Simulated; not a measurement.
# Dipole repulsion and the weakening of the Cl bond on Ag(100) between 1/4 and 1 monolayer

## Problem

Chlorine is added to silver catalysts to steer the oxidation of ethylene, and the strength of its bond to the metal governs how much of it stays on the surface. The bond weakens as the layer fills. Chlorine also raises the work function, so each adatom carries a dipole with its negative end outwards, and parallel dipoles side by side repel. How much of the weakening comes from this repulsion?

Take chlorine on Ag(100) in two square nets: one adatom to four surface atoms (1/4 monolayer, index 1) and one to each surface atom (1 monolayer, index 2). The clean face has index 0 on its work function; $\mu_0$ is the dipole of a lone adatom.

| quantity | symbol | value | unit | origin |
| --- | --- | --- | --- | --- |
| area of the 1×1 cell | $A_1$ | 8.364 | Å² | from the measured lattice constant |
| work function of the clean face | $\phi_0$ | 4.243 | eV | computed [1] |
| work function at 1/4 ML | $\phi_1$ | 5.183 | eV | computed [1] |
| work function at 1 ML | $\phi_2$ | 6.488 | eV | computed [1] |
| lattice sum Σ 1/r³ over a square net, in units of n^(3/2) | $S$ | 9.034 | – | pure number |
| total energy of the clean slab, 1×1 cell | $E_{clean}$ | −30361.3337 | eV | computed [1] |
| total energy of the cell of 4 surface atoms with one Cl | $E_1$ | −1.22526444×10⁵ | eV | computed [1] |
| total energy of the cell of 1 surface atom with one Cl | $E_2$ | −31441.152 | eV | computed [1] |

[1] Computed: unnamed code, plane-wave DFT, PBE, built-in PAW.

Constants: $e^2/4\pi\varepsilon_0$ = 14.4 eV Å.

1. Relate the work function to the dipole of an adatom, and find the dipole at both coverages.
2. Derive the repulsion energy per adatom in a square net of polarisable dipoles above a metal.
3. Find the dipole of a lone adatom, and from it the weakening of the bond that the repulsion predicts.
4. Find the whole weakening from the total energies. What share is dipolar, and could errors in the dipoles change the verdict?

## Solution

### From work function to dipole

Let $\rho(z)$ be the change of charge density on adsorption, averaged along the surface, with $z$ pointing outwards. It is neutral overall, and its moment per area is $\int z\rho\,dz=n\mu$. Integrating Poisson's equation $V''=-\rho/\varepsilon_0$ once from inside the metal, and then by parts, gives

$$\Delta V=-\frac{1}{\varepsilon_0}\int dz\int_{-\infty}^{z}\rho(z')\,dz'=\frac{1}{\varepsilon_0}\int z\rho\,dz=\frac{n\mu}{\varepsilon_0}.$$

An electron has charge $-e$, so

$$\Delta\phi=-\frac{e\,n\mu}{\varepsilon_0},\qquad \frac{\mu}{e}=-\frac{\Delta\phi}{4\pi\,(e^2/4\pi\varepsilon_0)\,n}.$$

The adatom densities are

$$n_1=\frac{1}{4\times 8.364}=0.02989\ \text{Å}^{-2},\qquad n_2=\frac{1}{8.364}=0.1196\ \text{Å}^{-2}.$$

With energies in eV and lengths in Å, the dipoles come out in $e$ Å:

$$\mu_1=-\frac{5.183-4.243}{4\pi\times14.4\times0.02989}=-\frac{0.9400}{5.409}=-0.174\ e\,\text{Å},$$

$$\mu_2=-\frac{6.488-4.243}{4\pi\times14.4\times0.1196}=-\frac{2.245}{21.64}=-0.104\ e\,\text{Å}.$$

### Repulsion in the net

Model each adatom as a charge $q$ at height $d$ above the image plane, so that $\mu=qd$. The electrostatic energy is $\tfrac12\sum q_iV(\mathbf r_i)$, where $V$ includes the images. For two adatoms a distance $r$ apart, the part that depends on $r$ is

$$w(r)=\frac{q^2}{4\pi\varepsilon_0}\left[\frac1r-\frac{1}{\sqrt{r^2+4d^2}}\right]\approx\frac{2\mu^2}{4\pi\varepsilon_0r^3}\qquad(r\gg 2d).$$

In a square net of side $a=n^{-1/2}$,

$$\sum\frac{1}{r^3}=n^{3/2}\sum_{(i,j)\neq(0,0)}\frac{1}{(i^2+j^2)^{3/2}}=S\,n^{3/2}.$$

The number $S$ is found by adding all terms within a circle of radius $R$, in units of $a$, and replacing the rest by the integral $\int_R^\infty 2\pi r\,dr/r^3=2\pi/R$; $R$ is increased until the result settles.

Each pair is shared by two adatoms, so the repulsion per adatom is $K\mu^2$, with $K=Sn^{3/2}/4\pi\varepsilon_0$. A dipole of polarisability $\alpha$ shrinks in the field of its neighbours, at an energy cost. The total is

$$U(\mu)=\frac{(\mu-\mu_0)^2}{2\alpha}+K\mu^2.$$

Setting the derivative to zero gives $\mu_0-\mu=2\alpha K\mu$, or

$$\frac1\mu=\frac{1}{\mu_0}+\frac{2\alpha S}{4\pi\varepsilon_0\,\mu_0}\,n^{3/2},$$

which is Topping's law. At the minimum the first term of $U$ equals $K\mu(\mu_0-\mu)$, and therefore

$$U=K\mu(\mu_0-\mu)+K\mu^2=\frac{\mu\mu_0\,S\,n^{3/2}}{4\pi\varepsilon_0}.$$

### The lone dipole and the predicted weakening

Writing Topping's law at both coverages and eliminating the slope gives

$$\mu_0=\frac{n_2^{3/2}-n_1^{3/2}}{n_2^{3/2}/\mu_1-n_1^{3/2}/\mu_2}=\frac{0.03619}{-0.2377+0.04969}=-0.192\ e\,\text{Å}.$$

The repulsion energies are

$$U_1=14.4\times9.034\times(-0.174)(-0.192)\times0.02989^{3/2}=0.0225\ \text{eV},$$

$$U_2=14.4\times9.034\times(-0.104)(-0.192)\times0.1196^{3/2}=0.107\ \text{eV}.$$

The predicted weakening is

$$\Delta U=0.107-0.0225=0.0845\ \text{eV}.$$

### The whole weakening

The adsorption energy per adatom is the energy of the covered cell, less that of the clean cells beneath it, less that of a free chlorine atom. The last term cancels between the two coverages:

$$\Delta E_{ad}=(E_2-E_{clean})-(E_1-4E_{clean})$$

$$=(-31441.152+30361.3337)-(-1.22526444\times10^{5}+4\times30361.3337)=1.29\ \text{eV}.$$

All digits must be kept until the end, because the result is a small difference of large energies. Its positive sign means weaker binding in the full layer.

| quantity | model | reference value | unit | model less reference |
| --- | --- | --- | --- | --- |
| change of adsorption energy | 0.0845 | 1.29 (a) | eV | −1.21 |

(a) Full calculation: the total energies in the data.

### What the dipoles leave unexplained

The dipole repulsion accounts for about one-fifteenth of the weakening found in the PBE total energies. The remaining 1.21 eV is far above the numerical noise of some hundredths of an eV.

Errors in the dipoles cannot close the gap. If both work-function shifts are scaled by a common factor, all three dipoles scale with it and $\Delta U$ goes as its square; the shifts would have to be nearly four times larger. The two-point extrapolation uses Topping's law without testing it, but this too matters little: even if the dipole kept its lone value in the full layer, $U_2$ would less than double.

Nor does the finite height of the charge help. For a given $\mu$, the exact bracket in $w(r)$ is always smaller than its large-distance form, so correcting it would lower the estimate.

What fails is the assumption that the adatoms meet only as dipoles. In the full layer they stand roughly 2.9 Å apart, well inside the distance that non-bonded chlorine atoms keep in crystals, so their electron clouds must overlap and repel. The calculation places the adatoms in fourfold hollows at both coverages. At 1/4 monolayer they share no surface silver atom, whereas in the full layer each silver atom serves four of them. Overlap and this competition should both weaken the bond; that they, with some strain, make up the remainder is a conjecture, and the energies used here do not divide it among them. The remainder also holds any interaction of higher moments of the charge clouds, to which the work function is blind.

Chlorine ordinarily saturates this face in an ordered half monolayer, so the full monolayer is best read as a hypothetical, compressed layer.

### A neighbouring quantity

The same line of $1/\mu$ against $n^{3/2}$ predicts the work function of that half monolayer, which is again a square net. Comparing the prediction with a calculation or a measurement would test Topping's law itself, since two coverages fix the line but cannot show whether the dipoles follow it.

Wall times in the study that this comes from, which may hold more runs than are used here (PBE, cutoff 420 eV), all on 4 threads of Arm Neoverse V2, shared host:

| run | formula | atoms | k-mesh | wall time |
| --- | --- | --- | --- | --- |
| relaxation of atoms | Ag | 4 | 12×12×1 | 16 s |
| relaxation of atoms and DOS | Ag16Cl | 17 | 6×6×1 | 2.6 min |
| relaxation of atoms | Ag4Cl | 5 | 12×12×1 | 21 s |
